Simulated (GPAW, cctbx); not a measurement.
# By hand: from a DFT structure factor to an extinction distance in ZnAg

ZnAg, Pm-3m (no. 221), a = 3.1894 Å, b = 3.1894 Å, c = 3.1894 Å, α = 90.00°, β = 90.00°, γ = 90.00°.

| atom | mult. | x | y | z |
| --- | --- | --- | --- | --- |
| Ag1 | 1 | 1/2 | 1/2 | 1/2 |
| Zn1 | 1 | 0 | 0 | 0 |

The structure was built from the caesium chloride structure type, with a starting volume within about 10 % of a database entry's, and then relaxed; it need not be the stable form.

A DFT run (GPAW, PBE, 450 eV, 7×7×7 k-points, Fermi–Dirac width 0.1 eV) gives the static X-ray structure factor of 011 as 59.920 e for the conventional cell; superposed free atoms give 60.173 e. **Problem.** Find the Fourier component V of the crystal potential and the two-beam extinction distance at 80 kV in both cases.

## 1. Geometry

The cell volume is Ω = 32.44 Å³ and d(011) = 2.2552 Å, so g = 1/d = 0.4434 Å⁻¹.

## 2. The nuclei

Electrons feel nuclei as well as electrons, so the nuclear charges are summed with the same phases.

Phase sums Σ exp(2πi h·x), turned so that the total is real and positive: Ag +1.000, Zn +1.000. Then F_Z = 47 × (+1.000) + 30 × (+1.000) = 77.00 e. The electron term has the same sign for this reflection.

## 3. Mott–Bethe

Poisson's equation, term by term, gives V = (e/4πε₀)(F_Z − F)/(πΩg²), with e/4πε₀ = 14.3996 V Å.

The prefactor is 14.3996 × 2.2552²/(π × 32.44) = 0.71856 V per electron. Free atoms: (77.00 − 60.173) × 0.71856 = 12.091 V. Crystal: (77.00 − 59.920) × 0.71856 = 12.273 V. F changes by -0.42 % and V by +1.5 %: the same 0.25 e is measured against F_Z − F = 16.8 e in place of F = 60.2 e.

## 4. Extinction distance

In the two-beam case ξ = 1/(λU) with U = 2γm₀eV/h², that is ξ = 150.41 V Å²/(γλV).

At 80 kV, λ = 0.04176 Å and γ = 1.1566. Free atoms: ξ = 258 Å. Crystal: ξ = 254 Å. The thickness fringes go as sin²(πt/ξ), so the two patterns slip by a quarter of a period when t|1/ξ₁ − 1/ξ₀| = 1/4, at t ≈ 428 nm. Thermal motion, absorption and many-beam coupling, left out here, change a real pattern.

## 5. Answer

V(011) is 12.27 V against 12.09 V, and ξ is 254 against 258 Å. Limits: static atoms, two beams.

Measured cost of the runs behind these results (ZnAg), on shared hosts:

| program | run | level | atoms | k-mesh | cutoff | hardware | wall time |
| --- | --- | --- | --- | --- | --- | --- | --- |
| GPAW | relaxation | PBE | 2 | 6×6×6 | 570 eV | 4 MPI ranks of Arm Neoverse N1 | 8.7 s |
| GPAW | SCF and density | PBE | 2 | 7×7×7 | 450 eV | 4 MPI ranks of Arm Neoverse N1 | 8.2 s |
| cctbx | structure factors | – | – | – | – | 1 thread of Arm Neoverse N1 | 0.42 s |

Each time is that of one step. Some steps read the files of earlier runs, which need not all be listed here.
